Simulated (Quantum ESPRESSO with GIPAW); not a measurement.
**Solid-state NMR of C3H6NS2 by GIPAW**

Aim: the magnetic shielding of every site in C3H6NS2.

Program: Quantum ESPRESSO with GIPAW 8.0dev (patched build). Level of theory: DFT, PBEsol, plane-wave PAW (pslibrary 1.0.0 recipes), scalar-relativistic, GIPAW; a patched development version of the program. Results are calculated unless marked as measured.

**1. The structure**

It takes space group C2/m (No. 12, monoclinic). The conventional cell has a = 10.683 Å, b = 7.193 Å, c = 8.309 Å, α = 90.00°, β = 117.66°, γ = 90.00°. S has 2 C at 1.76 to 1.80 Å nearest. S has 2 C at 1.74 to 1.79 Å nearest. Nearest to N lie 1 C at 1.30 Å and 1 N at 1.38 Å. Nearest to C lie 3 H at 1.10 Å and 1 S at 1.79 Å. Nearest to C lie 3 H at 1.10 Å and 1 S at 1.80 Å. Nearest to C lie 1 N at 1.30 Å and 2 S at 1.74 to 1.76 Å. Farther neighbours and most contacts between anions are not listed.

The cell is an entry of the Crystallography Open Database; it need not be the form that is stable at ambient conditions.

This structure had its atoms relaxed beforehand (DFT, PBEsol, plane-wave PAW (pslibrary 1.0.0 recipes), Quantum ESPRESSO with GIPAW), starting from the database entry, since shieldings follow bond lengths closely.

**2. Self-consistent run**

GIPAW is a response on top of the ground state, so the wavefunctions come first. Their errors pass straight into the induced current, hence the tight threshold. No empty states are asked for: the response is solved without them. The mesh has a spacing of 0.29 Å⁻¹ at most. The PAW files were made with ld1.x from the pslibrary 1.0.0 recipes, with GIPAW reconstruction switched on.

Contents of run_scf.py:

```python
from ase import Atoms
from ase.calculators.espresso import Espresso, EspressoProfile

atoms = Atoms(
    ['S', 'S', 'S', 'S', 'N', 'N', 'C', 'C', 'C', 'C', 'C', 'C', 'H', 'H', 'H', 'H', 'H', 'H', 'H', 'H', 'H', 'H', 'H', 'H'],
    cell=[
        [5.34150000, -3.59650000, 0.00000000],
        [5.34150000, 3.59650000, 0.00000000],
        [-3.85723565, 0.00000000, 7.35943029],
    ],
    scaled_positions=[
        [0.91655222, 0.91655222, 0.14903255],
        [0.08344778, 0.08344778, 0.85096745],
        [0.66365480, 0.66365480, 0.21408650],
        [0.33634520, 0.33634520, 0.78591350],
        [0.92909553, 0.92909553, 0.47800222],
        [0.07090447, 0.07090447, 0.52199778],
        [0.64486250, 0.64486250, 0.41777708],
        [0.35513750, 0.35513750, 0.58222292],
        [0.75948918, 0.75948918, 0.93213538],
        [0.24051082, 0.24051082, 0.06786462],
        [0.84658713, 0.84658713, 0.30364007],
        [0.15341287, 0.15341287, 0.69635993],
        [0.43342187, 0.18227134, 0.50115314],
        [0.81772866, 0.56657813, 0.49884686],
        [0.56657813, 0.81772866, 0.49884686],
        [0.18227134, 0.43342187, 0.50115314],
        [0.53008568, 0.53008568, 0.37030955],
        [0.46991432, 0.46991432, 0.62969045],
        [0.43085506, 0.17913738, 0.08753628],
        [0.82086262, 0.56914494, 0.91246372],
        [0.56914494, 0.82086262, 0.91246372],
        [0.17913738, 0.43085506, 0.08753628],
        [0.80016366, 0.80016366, 0.83225838],
        [0.19983634, 0.19983634, 0.16774162],
    ],
    pbc=True,
)
atoms.calc = Espresso(
    profile=EspressoProfile(command='mpirun -np 4 pw.x -nk 4', pseudo_dir='./'),
    pseudopotentials={
        'S': 'S.pbesol-n-kjpaw_psl.1.0.0-gipaw.UPF',
        'N': 'N.pbesol-n-kjpaw_psl.1.0.0-gipaw.UPF',
        'C': 'C.pbesol-n-kjpaw_psl.1.0.0-gipaw.UPF',
        'H': 'H.pbesol-kjpaw_psl.1.0.0-gipaw.UPF',
    },
    input_data={
        'control': {'calculation': 'scf', 'prefix': 'x', 'outdir': './tmp/'},
        'system': {'ecutwfc': 55, 'ecutrho': 340, 'nbnd': 35},
        'electrons': {'conv_thr': 1.0e-10, 'mixing_beta': 0.7, 'electron_maxstep': 100},
    },
    kpts=(4, 4, 3),
    koffset=(0, 0, 0),
)
print('energy', atoms.get_potential_energy(), 'eV')
```

ASE writes espresso.pwi from it and starts pw.x, whose log goes to espresso.pwo.

On the command line:

```bash
> python run_scf.py
```

Output:

```text
Warning: card &CELL ignored
Warning: card &FCP ignored
Warning: card &RISM ignored
[...]
as large as its charge; the limit is 4.5
     Functions over the limit replaced by smooth ones with the moment of the charge, as mend_augmentation asks: 2
     This moves results (see INPUT_PW). Waves and levels in the save fit builds from 8.0dev_s219 on
     using ibrav=0 with symmetry is DISCOURAGED, use correct ibrav instead

     bravais-lattice index     =            0
     lattice parameter (alat)  =      12.1688  a.u.
     unit-cell volume          =    1908.1569 (a.u.)^3
     number of atoms/cell      =           24
     number of atomic types    =            4
     number of electrons       =        70.00
     number of Kohn-Sham states=           35
     kinetic-energy cutoff     =      55.0000  Ry
     charge density cutoff     =     340.0000  Ry
     scf convergence threshold =      1.0E-10
     mixing beta               =       0.7000
     number of iterations used =            8  plain     mixing
     Exchange-correlation= SLA-PW-PSX-PSC
                           (   1   4  10   8   0   0   0)
[...]
S                 6.00    32.06000     S ( 1.00)
     N                 5.00    14.00700     N ( 1.00)
     C                 4.00    12.01100     C ( 1.00)
     H                 1.00     1.00800     H ( 1.00)

      4 Sym. Ops., with inversion, found
[...]
number of k points=    17
[...]
Dense  grid:   201939 G-vectors     FFT dimensions: (  72,  72,  96)

     Smooth grid:   105129 G-vectors     FFT dimensions: (  60,  60,  75)

     Check: negative core charge=   -0.000006

     Initial potential from superposition of free atoms

     starting charge      69.9995, renormalised to      70.0000
     Starting wfcs are   60 randomized atomic wfcs

     Self-consistent Calculation

     iteration #  1     ecut=    55.00 Ry     beta= 0.70
     Davidson diagonalization with overlap
     ethr =  1.00E-02,  avg # of iterations =  2.0

     total energy              =    -437.27410593 Ry
     estimated scf accuracy    <       2.40232331 Ry

     iteration #  2     ecut=    55.00 Ry     beta= 0.70
     Davidson diagonalization with overlap
     ethr =  3.43E-03,  avg # of iterations =  5.0

     total energy              =    -437.58429474 Ry
     estimated scf accuracy    <       2.01668455 Ry

     iteration #  3     ecut=    55.00 Ry     beta= 0.70
     Davidson diagonalization with overlap
     ethr =  2.88E-03,  avg # of iterations =  4.9

     total energy              =    -438.01469078 Ry
     estimated scf accuracy    <       0.36085143 Ry

[...]
total energy              =    -438.09637760 Ry
[...]
iteration # 15     ecut=    55.00 Ry     beta= 0.70
     Davidson diagonalization with overlap
     ethr =  3.05E-12,  avg # of iterations =  5.0

     total energy              =    -438.09637760 Ry
     estimated scf accuracy    <          2.6E-10 Ry

     iteration # 16     ecut=    55.00 Ry     beta= 0.70
     Davidson diagonalization with overlap
     ethr =  3.66E-13,  avg # of iterations =  4.4

     End of self-consistent calculation
     [one-electron energies left out]

!    total energy              =    -438.09637760 Ry
     total all-electron energy =     -3875.955108 Ry
     estimated scf accuracy    <          6.1E-12 Ry

     The total energy is the sum of the following terms:
     one-electron contribution =    -115.57129115 Ry
     hartree contribution      =      82.99969111 Ry
     xc contribution           =     -67.05161011 Ry
     ewald contribution        =    -108.38767350 Ry
     one-center paw contrib.   =    -230.08549395 Ry

     convergence has been achieved in  16 iterations
[...]
JOB DONE.
```

Elapsed: 2.2 min, on 4 MPI ranks of Arm Neoverse V1, shared host; peak memory 1.7 GiB.

It converged in 16 cycles to an estimated accuracy of 6e-12 Ry, on 17 irreducible k-points.

(Continued in part 2 of 2.)

[Banner, clock, file and message-heading lines were taken out of the pw.x and gipaw.x logs.]

[Logs are printed without paths, hosts, clocks, repeated set-up lines and the standing remarks that a program may print on its own settings, such as how far it seeks lower states.]

[Hosts, paths, dates, database ids (printed as entryN), source tags and the programs' standing remarks are cut or masked in the printed files.]

[Where no reference line passes its bar on scatter, no shift is given, so a measured shift of this compound may stand uncompared.]
